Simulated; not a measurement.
# The F-CC-F chair bilayer (AA) between two gates, part 2 of 3

Aim: screening and gap of the neutral F-CC-F chair bilayer (AA) between oppositely charged gates.

Plane-wave DFT, PBE-D3(BJ), built-in PAW.

So far, gap on the k-mesh (eV): step 2 (relaxation) 3.09.

**3. Gated layer, displacement field 0**

The slab is cut off from its images along the normal. Two sheets of opposite charge stand for the gates, so the stack stays neutral in a displacement field; barriers ahead of the sheets keep electrons from leaking to them. The uncharged case sets the zero.

The cell differs from the one that the last finished run ended in (c 41.867 → 48.174 Å).

Contents of input.yaml:

```yaml
crystal:
  lattice:
    - [2.5978512806, 0.0, 0.0]
    - [-1.2989256403, 2.2498052042, 0.0]
    - [0.0, 0.0, 48.1736483173]
  atoms:
    - { symbol: F, position: [0.6666666667, 0.3333333333, 0.4047856179] }
    - { symbol: C, position: [0.6666666667, 0.3333333333, 0.4332542993] }
    - { symbol: C, position: [0.3333333333, 0.6666666667, 0.443470642] }
    - { symbol: F, position: [0.3333333333, 0.6666666667, 0.4719329847] }
    - { symbol: F, position: [0.6666666667, 0.3333333333, 0.5280670153] }
    - { symbol: C, position: [0.6666666667, 0.3333333333, 0.556529358] }
    - { symbol: C, position: [0.3333333333, 0.6666666667, 0.5667457007] }
    - { symbol: F, position: [0.3333333333, 0.6666666667, 0.5952143821] }
  periodic: [true, true, false]
  symmetry: { detect: true }
kpoints:
  mp_grid: { grid: [36, 36, 1] }
  band_path:
    path: [[0, 0, 0], [0.5, 0, 0], [0.33333333, 0.33333333, 0], [0, 0, 0]]
    npoints: 16
hamiltonian:
  xc: pbe
  dispersion: d3bj
scf:
  occupations: { method: fermi_dirac, width: 0.02585 }
  convergence: { dr2_threshold: 1.0e-10 }
output:
  forces: true
  eigenvalues: true
  dos: { projected: true, e_range: [-3, 3], de: 0.01 }
  write_potential: true
  write_density: true
  volumetric_format: npy
  elf: true
external_charges:
  - { charge: 0, barrier: 10, axis: 3, height: 31.674, sigma: 0.25 }
  - { charge: 0, barrier: 10, axis: 3, height: 16.5, sigma: 0.25 }
```

The run is started by

```bash
dft run input.yaml --threads 4 --pin off --max-ram 6144MiB --backend cpu --events-out ev --progress --plain --runs-dir out
```

Numbers of over 12 decimals in the logs are rounded to 6 here.

Log:

```text
[...]
Crystal: 8 atoms, lattice volume = 281.559 Å³
Basis set: ecut = 420 eV, 5651 PW (Γ), exchange–correlation on 36×36×648 points (8 copies of the dense FFT grid, shifted against one another)
Bands: 30, of which v1, the nominal top of the filled ones, is band 22 counted from 1 (21 counted from 0)
Symmetry: 6 space group operations
k-points: 127 of 1296 (time reversal used)
[...]
SCF iter   1: F=—  HF=-4233.270436 eV  |F-HF|=—  |Δ(HF+E_count)|=         —  Δρ=4.53e-3  dr2=2.33e-2  ethr=1.77e-3  ⟨swp⟩=13.4  Hψ=32645  notcnv=0  defer=63
[...]
SCF iter  10: F=-4233.268353 eV  HF=-4233.268353 eV  |F-HF|=5.09e-10  |Δ(HF+E_count)|=   1.22e-9  Δρ=1.20e-7  dr2=1.58e-11  ethr=1.00e-12  ⟨swp⟩=21.2  Hψ=38948  notcnv=0
SCF 1 converged in 10 iterations: F = -4233.268353 eV  dr2 = 1.58e-11
[...]
NSCF: frozen V_eff on 49 k-points
[...]
SCF converged after 10 iterations
Free energy (F): -4233.268353 eV
[...]
Internal energy: -4233.268353 eV  (E = F + TS)
E sigma→0 (E₀):  -4233.268353 eV
Fermi energy:    -6.121751 eV
[...]
--- Forces (eV/Å), atoms and charges each counted from 1 ---
  atom   1  F      0.00000000     0.00000000     0.00059991
  atom   2  C      0.00000000    -0.00000000    -0.00007994
  atom   3  C      0.00000000     0.00000000     0.00009075
  atom   4  F      0.00000000    -0.00000000    -0.00004136
  atom   5  F      0.00000000     0.00000000     0.00004116
  atom   6  C      0.00000000    -0.00000000    -0.00009153
  atom   7  C      0.00000000     0.00000000     0.00007889
  atom   8  F      0.00000000    -0.00000000    -0.00059829
  external charge   1     0.00000000     0.00000000     0.00058428
  external charge   2     0.00000000     0.00000000    -0.00058513
  max |Σ_I F_I| component, the external charges' with the atoms': 1.28e-6 eV/Å
--- Band table (eV; the first three rows and the last of 127) ---
  k-point 0: bands = [... 18 lower, -7.6965, -7.6965, -7.6906, -7.6906, -4.5981, -4.3262, -0.2911, -0.2911, ... 4 higher]
  k-point 1: bands = [... 18 lower, -7.7543, -7.7481, -7.7167, -7.7105, -4.5507, -4.2782, -0.2811, -0.2784, ... 4 higher]
  k-point 2: bands = [... 18 lower, -7.9171, -7.9101, -7.7745, -7.7675, -4.4195, -4.1458, -0.2577, -0.2513, ... 4 higher]
  k-point 126: bands = [... 18 lower, -11.3266, -11.3266, -10.7310, -10.6616, 1.2315, 1.2315, 1.2886, 1.2886, ... 4 higher]
```

Wall time 47 s (4 threads of Arm Neoverse V1, shared host); peak memory 1.1 GiB; 3.1 min of CPU time.

In the SCF lines HF is the Harris–Foulkes energy and dr2 the Hartree energy of the density residual, in eV; the loop may stop once dr2 is under the threshold and the program's other checks hold. Hψ counts applications of the Hamiltonian.

Numbers from this step:

| Quantity | Value |
| --- | --- |
| gap on the k-mesh | 3.093 eV |
| gap along the path | 3.093 eV |
| smallest direct gap along the path | 3.093 eV |
| gap, the smaller of path and mesh | 3.093 eV |
| potential beyond the upper barrier and gate, less the barrier, from the Fermi level | 6.122 eV |

Running mean over a fixed 2.5 Å (it still follows the layers) of the planar mean; beyond a gate it holds the 10 eV model barrier. The electron's electrostatic potential energy less the Fermi level by z:

z (Å), electron's electrostatic potential energy less the Fermi level (eV) and a bar from the least value:
```
        4       16.1 ##############################
        6       16.1 ##############################
        8       16.1 ##############################
       10       16.1 ##############################
       12       16.1 ##############################
       14       16.1 ##############################
       16       13.1 ##########################
       18        5.1 #################
       20       -7.4 ##
       22       -9.5 
       24        2.6 ##############
       26       -8.0 ##
       28       -9.0 #
       30        4.3 ################
       32       12.4 ##########################
       34       16.1 ##############################
       36       16.1 ##############################
       38       16.1 ##############################
       40       16.1 ##############################
       42       16.1 ##############################
       44       16.1 ##############################
```

Table of density of states by energy, zero at the Fermi level of the run, which the smearing sets inside the gap; read off at these points:

energy (eV), density of states (states/eV a cell) and a bar:
```
    -3.00       4.55 ##############################
    -2.80       2.29 ###############
    -2.60       1.74 ###########
    -2.40       1.41 #########
    -2.20       1.20 ########
    -2.00       1.01 #######
    -1.80       0.88 ######
    -1.63       0.86 ######
    -1.60       0.66 ####
    -1.40       0.00 
    -1.20       0.00 
    -1.00       0.00 
    -0.80       0.00 
    -0.60       0.00 
    -0.40       0.00 
    -0.20       0.00 
     0.00       0.00 
     0.20       0.00 
     0.40       0.00 
     0.60       0.00 
     0.80       0.00 
     1.00       0.00 
     1.20       0.00 
     1.40       0.00 
     1.60       0.12 #
     1.80       0.17 #
     2.00       0.31 ##
     2.20       0.36 ##
     2.40       0.42 ###
     2.60       0.48 ###
     2.80       0.56 ####
     3.00       0.66 ####
```

Projected DOS per atom over height of the atomic layer and energy from the Fermi level. Layers: F C C F F C C F from below.

Ten even steps from '_' (0.000 states/eV) to '@' (0.451 states/eV), each cell a mean:
```
..::::....::::..
__....____....__
__....____....__
__....____....__
________________
________________
________________
________________
________________
________________
________________
________________
________________
________________
________________
________________
________________
::::::::::::::::
::::::::::::::::
----------------
++----++++----++
@@++++@@@@++++@@
```
Columns: height of the atomic layer (Å) from 19.5 to 28.7 (not evenly spaced); rows upwards: energy from the Fermi level (eV) from -2.98 to 2.97.

The electronic bands at the labelled points (eV, zero at the Fermi level of the run, which the smearing sets inside the gap):

```csv
point,band 19,band 20,band 21,band 22,band 23,band 24,band 25,band 26
Γ,-1.57,-1.57,-1.57,-1.57,1.52,1.80,5.83,5.83
halfway,-4.06,-4.03,-2.48,-2.46,3.20,3.35,6.21,6.37
M,-5.16,-5.13,-3.01,-2.99,3.87,3.90,7.19,7.20
halfway,-5.31,-5.25,-3.78,-3.75,5.80,5.84,7.51,7.68
K,-5.20,-5.20,-4.61,-4.54,7.35,7.35,7.41,7.41
halfway,-4.08,-4.06,-3.11,-3.08,4.03,4.19,7.25,7.31
Γ,-1.57,-1.57,-1.57,-1.57,1.52,1.80,5.83,5.83
```

ELF in the ca plane at fractional y = 0.333, with atoms of F and C within 0.2 Å of it. It is the smooth field of the valence electrons, not physical close to the nuclei.

Ten even steps from '0' (0.00) to '9' (0.83), each cell a mean:
```
00000000000000000169985599511320004998558961
00000000000000000279887446410000016988854651
00000000000000000279678404400000016976941341
00000000000000000279987568510110016998755761
00000000000000000158973599512441004897459961
00000000000000000012321378525874000232137852
00000000000000000000000267436984000000026752
00000000000000000024531488524773001453138862
```
Columns run along c (16.0 Å, from fractional 0.25 to 0.59 of the cell), rows up along a (2.6 Å). Atoms in or near the plane, at fractional coordinates: F at (0.40, 0.67), C at (0.43, 0.67), F at (0.53, 0.67), C at (0.56, 0.67).

Valence density in the ca plane at fractional y = 0.333, with atoms of F and C within 0.2 Å of it. It is the smooth field of the valence electrons, not physical close to the nuclei.

Values in units of 1e0 e/Å³, 5 rows by 16 columns, each cell a mean:
```
0.0 0.0 0.0 0.0 0.0 0.0 0.2 3.0 1.1 0.8 0.1 0.0 0.4 3.0 1.2 0.6
0.0 0.0 0.0 0.0 0.0 0.0 0.4 7.7 1.8 0.9 0.1 0.0 0.9 7.7 1.7 0.6
0.0 0.0 0.0 0.0 0.0 0.0 0.2 2.6 1.1 0.8 0.2 0.1 0.3 2.6 1.1 0.6
0.0 0.0 0.0 0.0 0.0 0.0 0.0 0.2 0.4 0.6 0.6 0.2 0.1 0.2 0.4 0.5
0.0 0.0 0.0 0.0 0.0 0.0 0.0 0.2 0.4 0.6 0.5 0.1 0.1 0.2 0.4 0.5
```
Columns run along c (16.0 Å, from fractional 0.25 to 0.59 of the cell), rows up along a (2.6 Å). Atoms in or near the plane, at fractional coordinates: F at (0.40, 0.67), C at (0.43, 0.67), F at (0.53, 0.67), C at (0.56, 0.67).

Electrostatic potential energy in the ca plane at fractional y = 0.333, with atoms of F and C within 0.2 Å of it. With pseudopotentials it is smooth inside the atoms' cores, unlike the true potential.

Ten even steps from '0' (-56 eV) to '9' (10 eV), each cell a mean:
```
99999999999998888886456435677888888745653467
99999999999998888873113102677888887411410157
99999999999998888872002001577888887200200057
99999999999998888884124203677888888422420267
99999999999998888887666545677888888766754567
99999999999998888888877766677778888887776667
99999999999998888888887766677778888888776667
99999999999998888888877766677788888887776667
```
Columns run along c (16.0 Å, from fractional 0.25 to 0.59 of the cell; values clipped at the 3rd and 97th percentile), rows up along a (2.6 Å). Atoms in or near the plane, at fractional coordinates: F at (0.40, 0.67), C at (0.43, 0.67), F at (0.53, 0.67), C at (0.56, 0.67).

The gap, the smaller of path and mesh, is 3.093 eV.

**4. Gated layer, displacement field 0.543 V/nm**

Changes to input.yaml since step 3:

```diff
@@ -30,3 +30,2 @@
   eigenvalues: true
-  dos: { projected: true, e_range: [-3, 3], de: 0.01 }
   write_potential: true
@@ -34,5 +33,6 @@
   volumetric_format: npy
-  elf: true
 external_charges:
   - { charge: 0, barrier: 10, axis: 3, height: 31.674, sigma: 0.25 }
+  - { charge: -0.001753, axis: 3, height: 33.174, sigma: 0.5 }
   - { charge: 0, barrier: 10, axis: 3, height: 16.5, sigma: 0.25 }
+  - { charge: 0.001753, axis: 3, height: 15.0, sigma: 0.5 }
```

Log:

```text
[...]
Crystal: 8 atoms, lattice volume = 281.559 Å³
Basis set: ecut = 420 eV, 5651 PW (Γ), exchange–correlation on 36×36×648 points (8 copies of the dense FFT grid, shifted against one another)
Bands: 30, of which v1, the nominal top of the filled ones, is band 22 counted from 1 (21 counted from 0)
Symmetry: 6 space group operations
k-points: 127 of 1296 (time reversal used)
[...]
SCF iter   1: F=—  HF=-4234.721440 eV  |F-HF|=—  |Δ(HF+E_count)|=         —  Δρ=6.38e-2  dr2=5.19e0  ethr=3.10e-3  ⟨swp⟩=12.6  Hψ=30742  notcnv=0
[...]
SCF iter  12: F=-4233.267843 eV  HF=-4233.267843 eV  |F-HF|=1.04e-10  |Δ(HF+E_count)|=  4.96e-10  Δρ=1.63e-7  dr2=3.74e-11  ethr=1.00e-12  ⟨swp⟩=25.8  Hψ=39753  notcnv=0
SCF 1 converged in 12 iterations: F = -4233.267843 eV  dr2 = 3.74e-11
[...]
SCF converged after 12 iterations
Free energy (F): -4233.267843 eV
[...]
Internal energy: -4233.267843 eV  (E = F + TS)
E sigma→0 (E₀):  -4233.267843 eV
Fermi energy:    -6.104917 eV
[...]
--- Forces (eV/Å), atoms and charges each counted from 1 ---
  atom   1  F      0.00000000     0.00000000    -0.01716952
  atom   2  C      0.00000000    -0.00000000     0.01767310
  atom   3  C      0.00000000     0.00000000     0.01766686
  atom   4  F      0.00000000    -0.00000000    -0.01759153
  atom   5  F      0.00000000     0.00000000    -0.01764063
  atom   6  C      0.00000000    -0.00000000     0.01754088
  atom   7  C      0.00000000     0.00000000     0.01777822
  atom   8  F      0.00000000    -0.00000000    -0.01823410
  external charge   1     0.00000000     0.00000000     0.00057067
  external charge   2     0.00000000     0.00000000    -0.00004773
  external charge   3     0.00000000     0.00000000    -0.00059912
  external charge   4     0.00000000     0.00000000     0.00004742
  max |Σ_I F_I| component, the external charges' with the atoms': 5.49e-6 eV/Å
--- Band table (eV; the first three rows and the last of 127) ---
  k-point 0: bands = [... 18 lower, -7.7615, -7.7615, -7.6256, -7.6256, -4.6144, -4.3100, -0.3569, -0.3569, ... 4 higher]
  k-point 1: bands = [... 18 lower, -7.8191, -7.7815, -7.6833, -7.6456, -4.5670, -4.2621, -0.3477, -0.3038, ... 4 higher]
  k-point 2: bands = [... 18 lower, -7.9816, -7.8456, -7.8389, -7.7030, -4.4357, -4.1297, -0.3227, -0.1864, ... 4 higher]
  k-point 126: bands = [... 18 lower, -11.3015, -11.2717, -10.7724, -10.6200, 1.1793, 1.1936, 1.3255, 1.3417, ... 4 higher]
```

Run time: 48 s. Hardware: 4 threads; peak memory 1.1 GiB.

This step gave:

| Item | Value |
| --- | --- |
| gap on the k-mesh | 3.011 eV |
| gap along the path | 3.011 eV |
| smallest direct gap along the path | 3.011 eV |
| gap, the smaller of path and mesh | 3.011 eV |
| potential beyond the upper barrier and gate, less the barrier, from the Fermi level | 6.411 eV |

The electronic bands at the labelled points (eV, zero at the Fermi level of the run, which the smearing sets inside the gap):

```csv
point,band 19,band 20,band 21,band 22,band 23,band 24,band 25,band 26
Γ,-1.66,-1.66,-1.52,-1.52,1.49,1.79,5.75,5.75
halfway,-4.13,-3.99,-2.56,-2.42,3.16,3.36,6.16,6.38
M,-5.23,-5.09,-3.09,-2.95,3.80,3.94,7.12,7.22
halfway,-5.37,-5.22,-3.85,-3.71,5.73,5.87,7.47,7.68
K,-5.20,-5.17,-4.67,-4.52,7.28,7.30,7.43,7.45
halfway,-4.16,-4.02,-3.18,-3.04,3.98,4.20,7.19,7.34
Γ,-1.66,-1.66,-1.52,-1.52,1.49,1.79,5.75,5.75
```

The gap, the smaller of path and mesh, is 3.011 eV.

**5. Gated layer, displacement field 1.09 V/nm**

Changes to input.yaml since step 4:

```diff
@@ -35,4 +35,4 @@
   - { charge: 0, barrier: 10, axis: 3, height: 31.674, sigma: 0.25 }
-  - { charge: -0.001753, axis: 3, height: 33.174, sigma: 0.5 }
+  - { charge: -0.003507, axis: 3, height: 33.174, sigma: 0.5 }
   - { charge: 0, barrier: 10, axis: 3, height: 16.5, sigma: 0.25 }
-  - { charge: 0.001753, axis: 3, height: 15.0, sigma: 0.5 }
+  - { charge: 0.003507, axis: 3, height: 15.0, sigma: 0.5 }
```

Log:

```text
[...]
Crystal: 8 atoms, lattice volume = 281.559 Å³
Basis set: ecut = 420 eV, 5651 PW (Γ), exchange–correlation on 36×36×648 points (8 copies of the dense FFT grid, shifted against one another)
Bands: 30, of which v1, the nominal top of the filled ones, is band 22 counted from 1 (21 counted from 0)
Symmetry: 6 space group operations
k-points: 127 of 1296 (time reversal used)
[...]
--- Band table (eV; the first three rows and the last of 127) ---
  k-point 0: bands = [... 18 lower, -7.8293, -7.8293, -7.5578, -7.5578, -4.6554, -4.2695, -0.4249, -0.4249, ... 4 higher]
  k-point 1: bands = [... 18 lower, -7.8870, -7.8494, -7.6154, -7.5778, -4.6079, -4.2216, -0.4158, -0.3717, ... 4 higher]
  k-point 2: bands = [... 18 lower, -8.0494, -7.9068, -7.7778, -7.6352, -4.4765, -4.0893, -0.3910, -0.2154, ... 4 higher]
  k-point 126: bands = [... 18 lower, -11.2520, -11.1948, -10.8361, -10.5558, 1.1065, 1.1360, 1.3827, 1.4142, ... 4 higher]
[key lines of the parts left out:]
SCF converged after 12 iterations
Free energy (F): -4233.266311 eV
Fermi energy:    -6.091518 eV
```

Wall time 50 s (4 threads); peak memory 1.1 GiB.

The gap, the smaller of path and mesh, is 2.902 eV.

**6. Gated layer, displacement field 2.17 V/nm**

Changes to input.yaml since step 5:

```diff
@@ -30,2 +30,3 @@
   eigenvalues: true
+  dos: { projected: true, e_range: [-3, 3], de: 0.01 }
   write_potential: true
@@ -33,6 +34,7 @@
   volumetric_format: npy
+  elf: true
 external_charges:
   - { charge: 0, barrier: 10, axis: 3, height: 31.674, sigma: 0.25 }
-  - { charge: -0.003507, axis: 3, height: 33.174, sigma: 0.5 }
+  - { charge: -0.007014, axis: 3, height: 33.174, sigma: 0.5 }
   - { charge: 0, barrier: 10, axis: 3, height: 16.5, sigma: 0.25 }
-  - { charge: 0.003507, axis: 3, height: 15.0, sigma: 0.5 }
+  - { charge: 0.007014, axis: 3, height: 15.0, sigma: 0.5 }
```

Log:

```text
[...]
Crystal: 8 atoms, lattice volume = 281.559 Å³
Basis set: ecut = 420 eV, 5651 PW (Γ), exchange–correlation on 36×36×648 points (8 copies of the dense FFT grid, shifted against one another)
Bands: 30, of which v1, the nominal top of the filled ones, is band 22 counted from 1 (21 counted from 0)
Symmetry: 6 space group operations
k-points: 127 of 1296 (time reversal used)
[...]
--- Band table (eV; the first three rows and the last of 127) ---
  k-point 0: bands = [... 18 lower, -7.9651, -7.9651, -7.4220, -7.4220, -4.7690, -4.1577, -0.5610, -0.5610, ... 4 higher]
  k-point 1: bands = [... 18 lower, -8.0227, -7.9851, -7.4797, -7.4420, -4.7216, -4.1099, -0.5520, -0.5078, ... 4 higher]
  k-point 2: bands = [... 18 lower, -8.1851, -8.0425, -7.6420, -7.4994, -4.5901, -3.9777, -0.5279, -0.3515, ... 4 higher]
  k-point 126: bands = [... 18 lower, -11.1461, -11.0345, -10.9685, -10.4211, 0.9566, 1.0164, 1.5011, 1.5631, ... 4 higher]
[key lines of the parts left out:]
SCF converged after 13 iterations
Free energy (F): -4233.260187 eV
Fermi energy:    -6.080476 eV
```

It took 55 s on 4 threads; peak memory 1.1 GiB; 3.6 min of CPU time.

The gap, the smaller of path and mesh, is 2.653 eV.

(Continued in part 3 of 3.)

[Logs are printed without paths, hosts, clocks, repeated set-up lines and the standing remarks that a program may print on its own settings, such as how far it seeks lower states.]

[Hosts, paths, dates, database ids (printed as entryN), source tags and the programs' standing remarks are cut or masked in the printed files.]

[Maps of the electrostatic potential energy from the program leave out the sawtooth potential of an applied field or a dipole correction, so their vacuum need not be flat; planar profiles and work functions include it.]
